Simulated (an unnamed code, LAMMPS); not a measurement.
# Glassy 69SiO2-19Al2O3-6SrO-6Li2O (mol %) (106 atoms): a short ab initio trajectory, part 2 of 2

Wanted: a short trajectory of glassy 69SiO2-19Al2O3-6SrO-6Li2O (mol %) (106 atoms) with its pair distributions.

unnamed code; Kohn-Sham DFT, revPBE, PAW (set soft_2), plane waves.

The cell: 22 Si, 12 Al, 2 Sr, 4 Li and 66 O. The quench rate of 50 K/ps is orders of magnitude faster than experiment. The starting topology of bonds comes from the classical model. Sampling is at Γ alone, for a cell whose shortest periodic width is 11 Å.

So far, density (g/cm³): step 4 (local order late in the run) 2.87.

## Step 5: Single point at the last frame

The last frame is solved once more, with the analyses that the dynamics left out.

Input file input.yaml:

```yaml
crystal:
  lattice:
    - [10.8397, 0.0, 0.0]
    - [0.0, 10.8397, 0.0]
    - [0.0, 0.0, 10.8397]
  atoms:
    - { symbol: Si, position: [0.89496, 0.9483, 0.68159] }
    - { symbol: Si, position: [0.62496, 0.78036, 0.49662] }
    - { symbol: Si, position: [0.75963, 0.17402, 0.58314] }
    - { symbol: Si, position: [0.75109, 0.44366, 0.63175] }
    - { symbol: Si, position: [0.99886, 0.81093, 0.07687] }
    - { symbol: Si, position: [0.95033, 0.40548, 0.29953] }
    - { symbol: Si, position: [0.40607, 0.2568, 0.93801] }
    - { symbol: Si, position: [0.19899, 0.76868, 0.86557] }
    - { symbol: Si, position: [0.7837, 0.99536, 0.04462] }
    - { symbol: Si, position: [0.46718, 0.41983, 0.60115] }
    - { symbol: Si, position: [0.48454, 0.73419, 0.92864] }
    - { symbol: Si, position: [0.28016, 0.55578, 0.1511] }
    - { symbol: Si, position: [0.05984, 0.43674, 0.0236] }
    - { symbol: Si, position: [0.40581, 0.90376, 0.59568] }
    - { symbol: Si, position: [0.62721, 0.80066, 0.17712] }
    - { symbol: Si, position: [0.1171, 0.42613, 0.53424] }
    - { symbol: Si, position: [0.26652, 0.63781, 0.64402] }
    - { symbol: Si, position: [0.606, 0.50678, 0.38844] }
    - { symbol: Si, position: [0.80222, 0.54043, 0.90486] }
    - { symbol: Si, position: [0.76522, 0.17298, 0.31186] }
    - { symbol: Si, position: [0.24656, 0.07741, 0.09776] }
    - { symbol: Si, position: [0.86994, 0.65879, 0.25366] }
    - { symbol: Al, position: [0.37157, 0.14483, 0.68487] }
    - { symbol: Al, position: [0.87393, 0.95274, 0.4255] }
    - { symbol: Al, position: [0.59712, 0.03325, 0.81035] }
    - { symbol: Al, position: [0.6925, 0.77078, 0.77338] }
    - { symbol: Al, position: [0.54104, 0.31763, 0.19096] }
    - { symbol: Al, position: [0.35172, 0.83685, 0.22551] }
    - { symbol: Al, position: [0.13662, 0.02527, 0.82435] }
    - { symbol: Al, position: [0.55693, 0.49395, 0.00655] }
    - { symbol: Al, position: [0.12602, 0.96075, 0.29617] }
    - { symbol: Al, position: [0.90226, 0.7064, 0.53651] }
    - { symbol: Al, position: [0.18268, 0.31336, 0.79349] }
    - { symbol: Al, position: [0.32629, 0.38223, 0.36203] }
    - { symbol: Sr, position: [0.43962, 0.06647, 0.3459] }
    - { symbol: Sr, position: [0.83761, 0.23847, 0.86638] }
    - { symbol: Li, position: [0.14983, 0.67568, 0.32233] }
    - { symbol: Li, position: [0.16243, 0.90861, 0.54698] }
    - { symbol: Li, position: [0.33857, 0.55457, 0.87598] }
    - { symbol: Li, position: [0.99547, 0.19177, 0.14851] }
    - { symbol: O, position: [0.9382, 0.50114, 0.96348] }
    - { symbol: O, position: [0.59386, 0.43115, 0.67172] }
    - { symbol: O, position: [0.85171, 0.56551, 0.60456] }
    - { symbol: O, position: [0.87269, 0.11817, 0.06918] }
    - { symbol: O, position: [0.40622, 0.27794, 0.2675] }
    - { symbol: O, position: [0.01318, 0.43805, 0.42622] }
    - { symbol: O, position: [0.08248, 0.31287, 0.93301] }
    - { symbol: O, position: [0.66349, 0.14414, 0.69856] }
    - { symbol: O, position: [0.55043, 0.71912, 0.06285] }
    - { symbol: O, position: [0.69891, 0.18352, 0.44452] }
    - { symbol: O, position: [0.84783, 0.0411, 0.55914] }
    - { symbol: O, position: [0.1659, 0.57962, 0.54698] }
    - { symbol: O, position: [0.67152, 0.93461, 0.12339] }
    - { symbol: O, position: [0.25508, 0.88257, 0.35089] }
    - { symbol: O, position: [0.16138, 0.09505, 0.22221] }
    - { symbol: O, position: [0.77125, 0.4419, 0.78858] }
    - { symbol: O, position: [0.31911, 0.77517, 0.59207] }
    - { symbol: O, position: [0.50146, 0.59379, 0.86248] }
    - { symbol: O, position: [0.6976, 0.0751, 0.93241] }
    - { symbol: O, position: [0.34002, 0.77814, 0.92662] }
    - { symbol: O, position: [0.50967, 0.83778, 0.25959] }
    - { symbol: O, position: [0.77173, 0.82386, 0.45024] }
    - { symbol: O, position: [0.50936, 0.8856, 0.48678] }
    - { symbol: O, position: [0.96546, 0.82067, 0.63399] }
    - { symbol: O, position: [0.31778, 0.36206, 0.86455] }
    - { symbol: O, position: [0.20236, 0.88165, 0.76844] }
    - { symbol: O, position: [0.71177, 0.49976, 0.01579] }
    - { symbol: O, position: [0.52251, 0.3306, 0.01061] }
    - { symbol: O, position: [0.33015, 0.0304, 0.5585] }
    - { symbol: O, position: [0.21947, 0.33375, 0.46945] }
    - { symbol: O, position: [0.16706, 0.5353, 0.04524] }
    - { symbol: O, position: [0.41394, 0.2808, 0.61922] }
    - { symbol: O, position: [0.8338, 0.30093, 0.6217] }
    - { symbol: O, position: [0.56572, 0.83803, 0.85434] }
    - { symbol: O, position: [0.73676, 0.71865, 0.23293] }
    - { symbol: O, position: [0.46708, 0.96872, 0.71408] }
    - { symbol: O, position: [0.38005, 0.52869, 0.65989] }
    - { symbol: O, position: [0.27442, 0.70617, 0.17878] }
    [... 22 atom lines left out ...]
    - { symbol: O, position: [0.87503, 0.87505, 0.02103] }
    - { symbol: O, position: [0.89003, 0.26843, 0.31227] }
    - { symbol: O, position: [0.97074, 0.67988, 0.15086] }
    - { symbol: O, position: [0.08427, 0.76726, 0.95509] }
    - { symbol: O, position: [0.20152, 0.62775, 0.78277] }
    - { symbol: O, position: [0.80658, 0.68461, 0.8557] }
kpoints:
  mp_grid: { grid: [1, 1, 1] }
hamiltonian:
  xc: revpbe
scf:
  occupations: { method: fermi_dirac, width: 0.025 }
output:
  forces: true
  stress: true
  populations: true
  dos:
    method: { smearing: { sigma: 0.1 } }
    de: 0.1
    projected: { site_lists: { Al: [Al], Li: [Li], O: [O], Si: [Si], Sr: [Sr] } }
  eigenvalues: true
  write_density: true
  write_potential: true
  volumetric_format: npy
  elf: true
```

Launch:

```sh
$ dft run input.yaml --threads 4 --pin off --max-ram 8192MiB --backend cpu --events-out ev --progress --plain --runs-dir out
```

Wall time 24 s (4 threads of Arm Neoverse V2, shared host); peak memory 1.7 GiB.

The run gave:

| Item | Value |
| --- | --- |
| free energy | -66078.8082 eV |
| free energy per atom | -623.3850 eV/atom |
| SCF cycles | 9 |
| pressure | 3.014 GPa |
| r.m.s. force component | 1.192 eV/Å |
| longest force | 6.125 eV/Å |
| Fermi energy | 6.652 eV |
| gap (highest filled to lowest empty level) | 3.501 eV |
| spilling of the projection | 0.01187 |

Length of the force by element:

```tsv
element	coordination	atoms	mean length of the force (eV/Å)	spread	least	most
Al	all	12	1.93	0.839	0.466	3.49
Li	all	4	0.699	0.435	0.389	1.45
O	all	66	1.71	1.05	0.282	6.13
Si	all	22	2.30	0.746	0.938	3.88
Sr	all	2	0.615	0.247	0.368	0.862
```

Löwdin charges by element (they lack the spilled electrons, 0.062 e an atom on average):

```tsv
element	coordination	atoms	mean charge (e)	spread	least	most
Al	all	12	1.34	0.0273	1.28	1.37
Li	all	4	0.818	0.0102	0.806	0.832
O	all	66	-0.823	0.0524	-1.00	-0.751
Si	all	22	1.72	0.0335	1.67	1.78
Sr	all	2	1.87	0.0177	1.85	1.89
```

Density of states as counts of states in windows of 1 eV (from the Fermi level), total and the larger projections:

```tsv
from (eV)	to (eV)	total	O p	Si p
-14	-12	0.0	0.0	0.0
-12	-11	10.0	6.6	0.5
-11	-10	12.5	8.4	0.8
-10	-9	15.5	10.9	1.3
-9	-8	31.1	23.3	4.2
-8	-7	35.4	27.2	4.2
-7	-6	51.6	41.8	4.5
-6	-5	62.5	54.9	2.3
-5	-4	69.0	63.9	1.5
-4	-3	74.3	70.4	0.9
-3	-2	30.6	29.4	0.3
-2	-1	3.5	3.3	0.0
-1	1	0.0	0.0	0.0
1	2	2.0	0.1	0.1
2	3	0.0	0.0	0.0
3	4	12.0	1.7	1.9
4	5	27.7	3.2	6.2
```

Between -26 and -14 eV lie 144 more states.

The levels nearest the highest filled one (over half full), pooled over k-points and spins:

```tsv
level less the highest filled one (eV)	occupation
-0.820	2
-0.686	2
-0.539	2
-0.407	2
-0.223	2
0	2
3.50	0
4.91	0
5.06	0
5.21	0
5.40	0
5.45	0
```

Electrostatic potential energy in the ab plane at fractional z = 0.312, with atoms of Si and Al and Li and O within 0.2 Å of it. With pseudopotentials it is smooth inside the atoms' cores, unlike the true potential.

Values in eV, 13 rows by 16 columns, each cell a mean:
```
  3  -6  -3  -4   3   6   2   2   6   9   9  10   8   2   6   8
  8   1  -1  -8 -21   0   3   4  -1   9   8   9   9   8   7   9
 10   9   8   8   6   1   3   6   0   8   7   9   9   8   8  10
  9   3 -11   1   8   8   8  10  11   9   9   8   6  -3  -4   2
  8   0 -18  -1   9  10  10  10  10   9   9   9   4 -16 -17   3
  8   8   7  -2  -9   9  10   9   6   0   1   7   8  -2   0   6
  2   8  10 -12 -27   2   7   8   4  -6  -3   7   9  -4  -7  -9
-15   7  10   7  -5 -10  -2   7   7   4   6   9  10   5 -27 -40
 -2   8  10   7  -4  -8  -6   6   6   6   9   9   9   3 -19 -20
  9  10  11  10   8   5 -15   1   8   8   8   0  -8 -17 -36  -2
 11  11  11  11  10   8   4   3   6   9   5 -25 -40 -17   2  10
 10   9   9  10   8   1 -26 -33  -7   7   7  -7 -23 -15   8  11
  6  -3  -5   3   8   1 -27 -34  -7   6   9   9 -11 -35   0  10
```
Columns run along a (10.8 Å; values clipped at the 3rd and 97th percentile), rows up along b (10.8 Å). Atoms in or near the plane, at fractional coordinates: Si at (0.95, 0.41), Si at (0.77, 0.17), Al at (0.13, 0.96), Li at (0.15, 0.68), O at (0.25, 0.51), O at (0.83, 0.04), O at (0.89, 0.27).

Valence density in the ab plane at fractional z = 0.312, with atoms of Si and Al and Li and O within 0.2 Å of it. It is the smooth field of the valence electrons, not physical close to the nuclei.

Ten steps, logarithmic in the rise over the least value, from '_' (0.0 e/Å³) to '@' (6.1 e/Å³), each cell a mean:
```
::--::....::--==----::::--==--::..________..::==****==--....
::--::..::==**##**++--::::::::--::..________....::::::......
::::::::::==##%%%%**==::::--++++++--..__________....______..
........::--**####**==::::==**##**==::..........__________..
..........::--====--::::::==++**++==::....::::..........::::
::..______....::::::......::------::....::------::::----====
==::..--**++..........______..........::--======----==++**++
--::..##@@@@--......____________....::::::--==------==++**++
::....==##**::::....____________..::::....::::::----======--
..______..::--====--..__________..::::........::--======--::
..______..==**%%%%**--..______..::----::......--++****++--..
::..____::==%%@@@@##==::____..::--++++==::....--++####++==::
--::......--**%%%%**==::......--==++++==--....::==****++==--
----::....::--==++==::::......::--==++==::..__..::--==--::--
----..______..::::::::----::::::::----::..______..::----::::
::::..______......::==++++==--::........______..::==****++--
::..__________....--++####**==::..............::==##@@@@##==
..______________..::++##%%##==::....::::::::::--++%%@@@@%%==
..________________..--++++++--::..::--======----++**%%%%**--
________......______..------::....::--======::..--======--..
____....::::::..____::==++**++==::..::----------====--::..__
____..::------......--**##%%##**--......::--==**####++--..__
....::::----::......--**%%%%##**--..____..::==##@@@@%%==::__
..::::::::::::::....::++**##**++::________..==##@@@@##==::..
```
Columns run along a (10.8 Å), rows up along b (10.8 Å). Atoms in or near the plane, at fractional coordinates: Si at (0.95, 0.41), Si at (0.77, 0.17), Al at (0.13, 0.96), Li at (0.15, 0.68), O at (0.25, 0.51), O at (0.83, 0.04), O at (0.89, 0.27).

Mean Löwdin charges: Al +1.34, Li +0.82, O -0.82, Si +1.72, Sr +1.87 e (they miss 1.2 % of the electrons, so they add up to more than the cell's charge).

Local excerpt of 10 atoms (numbers count through the whole input) about O94, which bears the longest force; x, y, z are measured from there.

```tsv
atom	x	y	z	distance (Å)	Löwdin charge (e)	Fx	Fy	Fz (eV/Å)
O94	0.00	0.00	0.00	0.00	-0.78	-1.14	-5.10	-3.20
Si2	0.35	1.29	0.77	1.54	1.73	1.78	1.51	1.60
Si18	0.14	-1.68	-0.40	1.73	1.70	-1.43	0.81	-1.96
O90	0.59	0.67	2.25	2.42	-0.83	-0.93	0.40	-0.98
O62	1.94	1.76	0.27	2.63	-0.80	-1.70	0.25	1.59
O75	1.56	0.62	-2.08	2.68	-0.77	-0.51	0.32	-0.47
O63	-0.90	2.43	0.67	2.68	-0.80	1.86	-0.85	0.46
O99	-1.39	-2.32	0.22	2.71	-0.76	0.77	0.44	0.46
O85	1.28	-2.39	0.43	2.75	-0.77	0.17	-0.13	0.74
O61	-0.90	1.91	-1.80	2.77	-0.87	0.66	-0.44	0.89
```

## Step 6: Other settings

Changed here: accuracy = "medium", basis.ecutwfc = "29.4 Ry" and scf.occupations.width = 0.15.

input.yaml, the sections that differ from step 5:

```yaml
scf:
  occupations: { method: fermi_dirac, width: 0.15 }
output:
  forces: true
  stress: true
  populations: true
  dos:
    method: { smearing: { sigma: 0.08 } }
    de: 0.1
    projected: { site_lists: { Al: [Al], Li: [Li], O: [O], Si: [Si], Sr: [Sr] } }
  eigenvalues: true
basis:
  ecutwfc: "29.4 Ry"
accuracy: medium
# crystal, kpoints, hamiltonian: as in step 5
```

It took 21 s on 4 threads; peak memory 1.6 GiB.

The program notes that the cutoff lies under the one recommended for these potentials.

Geometry and reference: those of the single point at the last frame.

Forces differ from those of the single point at the last frame by 0.90 meV/Å r.m.s., 0.075 % of their size; the energy by +5.0 meV/atom.

## Step 7: What came out

| Item | Value |
| --- | --- |
| mean temperature, second half | 619.1 K |
| temperature swing, second half | 30.46 K |
| slope of the conserved energy against time, by least squares | -0.2595 meV/atom/ps |
| free energy per atom | -623.3850 eV/atom |
| pressure | 3.014 GPa |
| r.m.s. force component | 1.192 eV/Å |
| gap (highest filled to lowest empty level) | 3.501 eV |
| wall time of the 3 DFT runs | 25 min |

**Reading.** Over the second half of 200 fs the temperature averages 619 K with swings of 30 K r.m.s. The conserved energy stays within 0.13 meV/atom, peak to peak. The run spans 0.20 ps, too short for its means to be equilibrium values. The highest filled and lowest empty levels differ by 3.50 eV (at Γ alone); a semilocal functional tends to put such gaps too low. In a disordered cell it changes from sample to sample, and tail or defect levels can set it.

**Limits.** The stress is far from hydrostatic: its diagonal is 2.1, 1.6, 5.4 GPa, compression counted positive. The pressure of 3.0 GPa is that of one thermal frame at a volume set beforehand, without the kinetic term.

[Logs are printed without paths, hosts, clocks, repeated set-up lines and the standing remarks that a program may print on its own settings, such as how far it seeks lower states.]

[Hosts, paths, dates, database ids (printed as entryN), source tags and the programs' standing remarks are cut or masked in the printed files.]
